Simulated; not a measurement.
# Bi monolayer: modes against biaxial strain in the plane of the sheet, part 2 of 3

Wanted: the shifts of the zone-centre modes of Bi monolayer with strain.

DFT PBE, scalar-relativistic, plane waves, PAW; PAW set soft_1.

So far: The starting structure; Bringing the structure to rest.

### Step 3. Tight relaxation

Phonons need small forces and stress, so the relaxation is finished with tight tolerances on 9×9×1 k points.

input.yaml

```yaml
crystal:
  lattice:
    - [4.3410600945, 0.0, 0.0]
    - [-2.1705300472, 3.7594683212, 0.0]
    - [0.0, 0.0, 27.26]
  atoms:
    - { symbol: Bi, position: [0.3333333333, 0.6666666667, 0.3984963514] }
    - { symbol: Bi, position: [0.6666666667, 0.3333333333, 0.3351793639] }
  periodic: [true, true, false]
kpoints:
  mp_grid: { grid: [9, 9, 1] }
hamiltonian:
  xc: pbe
  pseudopotentials: { kind: paw, paw: { folder: soft_1 } }
scf:
  occupations: { method: fixed }
output:
  forces: true
  stress: true
  eigenvalues: true
  write_density: true
  write_potential: true
  elf: true
  volumetric_format: npy
relax:
  adjacent_minimum: "off"
  f_tol: 0.001
  max_steps: 60
  cell: { stress_2d_tol: 0.002 }
```

The run is started by

```sh
$ dft run input.yaml --threads 4 --pin off --max-ram 16384MiB --backend cpu --events-out ev --progress --plain --runs-dir out
```

Numbers of over 12 decimals in the logs are rounded to 6 here.

The program printed:

```text
[...]
Crystal: 2 atoms, lattice volume = 444.885 Å³
Basis set: ecut = 420 eV, 8761 PW (Γ), exchange–correlation on 60×60×384 points (8 copies of the dense FFT grid, shifted against one another)
Bands: 19, of which v1, the nominal top of the filled ones, is band 15 counted from 1 (14 counted from 0)
Symmetry: 12 space group operations
[...]
k-points: 12 of 81
[...]
° read free of the cell's end (the report's vacuum.weakly_bound_levels)
--- Relaxed structure (1 steps of the walk, 1 accepted, 1 SCFs on fresh bases) ---
[...]
cell:  # Å, volume = 444.8853 Å³
    - [4.341060, -2.8867518444403807e-11, 0.0]
    - [-2.170530, 3.759468, 0.0]
    - [0.0, 0.0, 27.26]
  atoms:
    - { symbol: Bi, position: [0.333333, 0.666667, 0.3984963514] }
    - { symbol: Bi, position: [0.666667, 0.333333, 0.3351793639] }
[key lines of the parts left out:]
SCF converged after 7 iterations
Free energy (F): -24798.248951 eV
Fermi energy:    -4.167505 eV
P = ½ c Tr σ = 0.0001 N/m
```

It took 4.8 s on 4 threads of Arm Neoverse V2, shared host; peak memory 0.69 GiB.

Little changed from the start: no atom moved by 0.005 Å and no cell edge by 0.1 %.

ELF in the ac plane at fractional y = 0.333, with atoms of Bi within 0.2 Å of it. It is the smooth field of the valence electrons, not physical close to the nuclei.

Ten even steps from '0' (0.00) to '9' (0.63), each cell a mean:
```
00000000000000
00000000000000
00000000000000
00000000000000
00000000000000
00000000000000
00000000000000
00000000000000
00000000000000
00000000000000
00000000000000
00000000000000
23332100000001
67876421000124
66666665444456
65446665333466
52114787655788
20001479999975
00000012233210
00000000000000
00000000000000
00000000000000
00000000000000
00000000000000
```
Columns run along a (4.3 Å), rows up along c (27.3 Å). Atoms in or near the plane, at fractional coordinates: Bi at (0.67, 0.34).

Valence density in the ac plane at fractional y = 0.333, with atoms of Bi within 0.2 Å of it. It is the smooth field of the valence electrons, not physical close to the nuclei.

Ten steps, logarithmic in the rise over the least value, from '_' (0.0 e/Å³) to '@' (5.1 e/Å³), each cell a mean:
```
____________________________
____________________________
____________________________
____________________________
____________________________
____________________________
____________________________
____________________________
____________________________
____________________________
____________________________
____________________________
____________________________
..::::::::....__________....
------------::----------::::
--::::::::--++##@@@@@@%%**==
::..__....--==**%%%%%%##++--
______________............__
____________________________
____________________________
____________________________
____________________________
____________________________
____________________________
```
Columns run along a (4.3 Å), rows up along c (27.3 Å). Atoms in or near the plane, at fractional coordinates: Bi at (0.67, 0.34).

Electrostatic potential energy in the ac plane at fractional y = 0.333, with atoms of Bi within 0.2 Å of it. With pseudopotentials it is smooth inside the atoms' cores, unlike the true potential.

Ten even steps from '_' (-18 eV) to '@' (0 eV), each cell a mean:
```
@@@@@@@@@@@@@@@@@@@@@@@@@@@@
@@@@@@@@@@@@@@@@@@@@@@@@@@@@
@@@@@@@@@@@@@@@@@@@@@@@@@@@@
@@@@@@@@@@@@@@@@@@@@@@@@@@@@
@@@@@@@@@@@@@@@@@@@@@@@@@@@@
@@@@@@@@@@@@@@@@@@@@@@@@@@@@
@@@@@@@@@@@@@@@@@@@@@@@@@@@@
@@@@@@@@@@@@@@@@@@@@@@@@@@@@
@@@@@@@@@@@@@@@@@@@@@@@@@@@@
@@@@@@@@@@@@@@@@@@@@@@@@@@@@
@@@@@@@@@@@@@@@@@@@@@@@@@@@@
@@@@@@@@@@@@@@@@@@@@@@@@@@@@
@@@@@@@@@@@@@@@@@@@@@@@@@@@@
%%%%%%%%%%@@@@@@@@@@@@@@@@@@
##**++**####%%####**####%%%%
##%%%%%%%%**::__________..==
%%@@@@@@%%##==....____..--**
@@@@@@@@@@@@@@@@@@%%@@@@@@@@
@@@@@@@@@@@@@@@@@@@@@@@@@@@@
@@@@@@@@@@@@@@@@@@@@@@@@@@@@
@@@@@@@@@@@@@@@@@@@@@@@@@@@@
@@@@@@@@@@@@@@@@@@@@@@@@@@@@
@@@@@@@@@@@@@@@@@@@@@@@@@@@@
@@@@@@@@@@@@@@@@@@@@@@@@@@@@
```
Columns run along a (4.3 Å; values clipped at the 3rd and 97th percentile), rows up along c (27.3 Å). Atoms in or near the plane, at fractional coordinates: Bi at (0.67, 0.34).

The largest force component left is 0.064 meV/Å, within the tolerances set.

### Step 4. Modes at rest

Phonons follow from the second derivative of the energy, found here by linear response.

The modes at rest are the reference of the series.

input.yaml, the sections that differ from step 3:

```yaml
output:
  eigenvalues: true
phonons:
  method: dfpt
# crystal, kpoints, hamiltonian, scf: as in step 3
# relax: removed
```

The program printed:

```text
Warning: crystal.symmetry: narrowed to the stabiliser of the run's FFT grids — unitary ops 12 → 6. A phonons.method: dfpt run fills in the rows of the dynamical matrix that it does not solve by its symmetry operations, which is exact only for operations that map its FFT grids onto themselves: filled in by any other, the frequencies could depend on the order in which like atoms are typed, or, by more than the grids' own error, on where the crystal sits among the grids' points. Excluded: 6 operations. The run can therefore solve more perturbations, solve them on more k-points, or both, and cost more. [rest of the remark cut]
[...]
Crystal: 2 atoms, lattice volume = 444.885 Å³
Basis set: ecut = 420 eV, 8761 PW (Γ), exchange–correlation on 60×60×384 points (8 copies of the dense FFT grid, shifted against one another)
Bands: 19, of which v1, the nominal top of the filled ones, is band 15 counted from 1 (14 counted from 0)
Symmetry: 12 space group operations
k-points: 25 of 81 (irreducible under 2 space group operations, time reversal used)
[...]
SCF iter   9: F=-24798.248951 eV  HF=-24798.248951 eV  |F-HF|=1.46e-11  |Δ(HF+E_count)|=  1.02e-10  Δρ=4.12e-8  dr2=8.28e-12  ethr=1.00e-12  ⟨swp⟩=8.0  Hψ=2578  notcnv=0
SCF 1 converged in 9 iterations: F = -24798.248951 eV  dr2 = 8.28e-12
[...]
DFPT response loops at Γ: preconditioner auto → none (the input reference at scf.mixing.eps_inf says where Resta's filter doesn't serve); β = 0.50; Broyden in place of MSR1
SCF converged after 9 iterations
Free energy (F): -24798.248951 eV
[...]
Internal energy: -24798.248951 eV  (E = F + TS)
E sigma→0 (E₀):  -24798.248951 eV
Fermi energy:    -4.167504 eV
[...]
--- Band table (eV; the first three rows and the last of 25) ---
  k-point 0: bands = [... 11 lower, -12.6009, -4.9380, -4.1675, -4.1675, -3.5962, -1.6112, -1.6112, -0.3816]
  k-point 1: bands = [... 11 lower, -12.6444, -5.2636, -4.9094, -4.4186, -2.7809, -1.9496, -1.3995, -0.2304]
  k-point 2: bands = [... 11 lower, -12.8151, -6.3535, -4.9617, -4.9045, -3.1306, -1.4440 (-1.4439°), -1.0881, 0.0841]
  k-point 24: bands = [... 11 lower, -13.3955, -6.6972, -6.6645, -5.2821, -2.1066, -2.0914, -1.0345, 1.0007]
  ° read free of the cell's end (the report's vacuum.weakly_bound_levels)
--- Phonons (Γ-DFPT): 4 representative perturbations + reference, on 25 of 81 k-points (Σ response iterations 16) ---
  ASR residual: 1.079e-4 → 0.000e0 eV/Å²; symmetrization residual: 2.275e-5 eV/Å²
  The last average, over the group as it would stand without the narrowing to the FFT grids, took up to 8.882e-16 eV/Å² of the zone centre's force constants
  ASR residual per site (eV/Å²): 1.08e-4 1.08e-4
  Γ frequencies (cm⁻¹): 0.00 0.00 0.00 111.75 111.75 139.65
  non-analytic LO–TO correction: not included (Born effective charges unavailable; polar crystals: no LO–TO splitting at Γ)
```

Elapsed: 25 s, on 4 threads; peak memory 1.2 GiB; 94 s of CPU time.

The column dr2 measures how far the density is from self-consistency, as an energy; F and HF (Harris–Foulkes) agree once it is small.

Numbers from this step:

| Quantity | Value |
| --- | --- |
| sum-rule residual before enforcement | 1.08e-4 eV/Å² |
| point group | -3m |
| highest optical mode at the zone centre (no LO-TO term) | 139.7 cm⁻¹ |
| lowest optical zone-centre mode | 111.8 cm⁻¹ |

Patterns of degenerate modes are one choice out of their space. Modes at Γ:

```tsv
mode	frequency (cm⁻¹)	symmetry
1	0.0	acoustic
2	0.0	acoustic
3	0.0	acoustic
4	111.8	Eg
5	111.8	Eg
6	139.7	A1g
```

Displacements in mode 5 (111.8 cm⁻¹), the largest set to 1:
```
Bi1  0.00 -1.00  0.00
Bi2  0.00  1.00  0.00
```

Displacements in mode 6 (139.7 cm⁻¹), the largest set to 1:
```
Bi1  0.00  0.00  1.00
Bi2  0.00  0.00 -1.00
```

Before it was imposed, the acoustic sum rule was missed by 1.1e-4 eV/Å². Small misses are needed for a sound result but don't prove that mesh and cutoff are converged. The lowest optical mode is real, 112 cm⁻¹.

### Step 5. Relaxation of a member: biaxial strain of +5 % in the plane of the sheet

The cell takes a biaxial strain of +5 % in the plane of the sheet. The cell is held, and the atoms relax in it.

input.yaml

```yaml
crystal:
  lattice:
    - [4.5581130992, 0.0, 0.0]
    - [-2.2790565496, 3.9474417372, 0.0]
    - [0.0, 0.0, 27.26]
  atoms:
    - { symbol: Bi, position: [0.3333333333, 0.6666666667, 0.3972608008] }
    - { symbol: Bi, position: [0.6666666667, 0.3333333333, 0.3364149145] }
  periodic: [true, true, false]
kpoints:
  mp_grid: { grid: [9, 9, 1] }
hamiltonian:
  xc: pbe
  pseudopotentials: { kind: paw, paw: { folder: soft_1 } }
scf:
  occupations: { method: gaussian, width: 0.02 }
output:
  forces: true
  stress: true
  eigenvalues: true
relax:
  adjacent_minimum: "off"
  f_tol: 0.001
  max_steps: 60
```

The program printed:

```text
[...]
--- Relaxed structure (4 steps of the walk, 3 accepted, 0 SCFs on fresh bases) ---
  F+E_penalty+E_count = -24798.17771102 eV   max|allowed force component| = 2.501e-5 eV/Å
  cell:  # Å, volume = 490.4861 Å³
    - [4.558113, 0.0, 0.0]
    - [-2.279057, 3.947442, 0.0]
    - [0.0, 0.0, 27.26]
  atoms:
    - { symbol: Bi, position: [0.333333, 0.666667, 0.396965] }
    - { symbol: Bi, position: [0.666667, 0.333333, 0.336711] }
[key lines of the parts left out:]
SCF converged after 3 iterations
Free energy (F): -24798.177711 eV
Fermi energy:    -4.358217 eV
P = ½ c Tr σ = -1.2737 N/m
```

Run time: 6.9 s. Hardware: 4 threads; peak memory 0.7 GiB.

Relaxation path:

```tsv
step	energy less that of the first step (eV)	largest force component (eV/Å)
1	0.0000	0.1059
2	0.0011	0.1618
3	-0.0009	0.0026
4	-0.0009	0.0000
```

Relaxation step 2 was tried and not accepted.

Forces are held to the 12 operations that the run works with; a distortion that breaks them can't arise in this run.

The relaxed structure:

```xyz
2
Lattice="4.5581 0.0000 0.0000 -2.2791 3.9474 0.0000 0.0000 0.0000 27.2600" Properties=species:S:1:pos:R:3
Bi    0.0000    2.6316   10.8213
Bi    2.2791    1.3158    9.1787
```

Numbers from this step:

* gap on the k-mesh: 0.5406 eV
* area per atom: 8.996 Å²

The largest force component left is 0.025 meV/Å.

### Step 6. Zone-centre modes of the member: biaxial strain of +5 % in the plane of the sheet

The zone-centre modes follow for biaxial strain of +5 % in the plane of the sheet.

input.yaml, the sections that differ from step 5:

```yaml
crystal:
  lattice:
    - [4.5581130992, 0.0, 0.0]
    - [-2.2790565496, 3.9474417372, 0.0]
    - [0.0, 0.0, 27.26]
  atoms:
    - { symbol: Bi, position: [0.3333333333, 0.6666666667, 0.396964949] }
    - { symbol: Bi, position: [0.6666666667, 0.3333333333, 0.3367107663] }
  periodic: [true, true, false]
scf:
  occupations: { method: fixed }
output:
  eigenvalues: true
phonons:
  method: dfpt
# kpoints, hamiltonian: as in step 5
# relax: removed
```

The program printed:

```text
[...]
Crystal: 2 atoms, lattice volume = 490.486 Å³
Basis set: ecut = 420 eV, 9637 PW (Γ), exchange–correlation on 64×64×384 points (8 copies of the dense FFT grid, shifted against one another)
Bands: 19, of which v1, the nominal top of the filled ones, is band 15 counted from 1 (14 counted from 0)
Symmetry: 12 space group operations
k-points: 25 of 81 (irreducible under 2 space group operations, time reversal used)
[...]
SCF iter   9: F=-24798.177711 eV  HF=-24798.177711 eV  |F-HF|=0.00e0  |Δ(HF+E_count)|=  2.26e-10  Δρ=2.96e-8  dr2=9.00e-12  ethr=1.00e-12  ⟨swp⟩=22.0  Hψ=4939  notcnv=0
SCF 1 converged in 9 iterations: F = -24798.177711 eV  dr2 = 9.00e-12
[...]
SCF converged after 9 iterations
Free energy (F): -24798.177711 eV
[...]
Internal energy: -24798.177711 eV  (E = F + TS)
E sigma→0 (E₀):  -24798.177711 eV
Fermi energy:    -4.628789 eV
[...]
--- Band table (eV; the first three rows and the last of 25) ---
  k-point 0: bands = [... 11 lower, -12.6343, -4.6484, -4.6288, -4.6288, -4.0882, -2.0233, -2.0233, -0.4269]
  k-point 1: bands = [... 11 lower, -12.7032, -5.4994, -4.8324, -4.6618, -3.3113, -2.2974, -1.8190, -0.2498]
  k-point 2: bands = [... 11 lower, -12.9276, -6.3417, -5.2375, -4.8284, -3.2758, -1.8779, -1.4658, 0.0439]
  k-point 24: bands = [... 11 lower, -13.5358, -6.6418, -6.5384, -5.2401, -2.1381, -2.0997, -1.4994, 0.9029]
[...]
ASR residual: 1.082e-4 → 0.000e0 eV/Å²; symmetrization residual: 2.442e-5 eV/Å²
[...]
ASR residual per site (eV/Å²): 1.03e-4 1.08e-4
  Γ frequencies (cm⁻¹): 0.00 0.00 0.00 105.21 105.21 131.20
[...]
```

Run time: 27 s. Hardware: 4 threads; peak memory 1.3 GiB.

Numbers from this step:

```
highest optical mode at the zone centre (no LO-TO term) : 131.2 cm⁻¹
lowest optical zone-centre mode                         : 105.2 cm⁻¹
```

Patterns of degenerate modes are one choice out of their space. Modes at Γ:

```tsv
mode	frequency (cm⁻¹)	symmetry
1	0.0	acoustic
2	0.0	acoustic
3	0.0	acoustic
4	105.2	Eg
5	105.2	Eg
6	131.2	A1g
```

The lowest optical mode is real, 105 cm⁻¹, and the highest lies at 131.2 cm⁻¹.

For the highest optical mode at the zone centre (no LO-TO term), step 4 gave 140 cm⁻¹; this run, with strain 5 %, gives 131 cm⁻¹ (-6 %).

[end of part 2 of 3]

[Logs are printed without paths, hosts, clocks, repeated set-up lines and the standing remarks that a program may print on its own settings, such as how far it seeks lower states.]

[Hosts, paths, dates, database ids (printed as entryN), source tags and the programs' standing remarks are cut or masked in the printed files.]
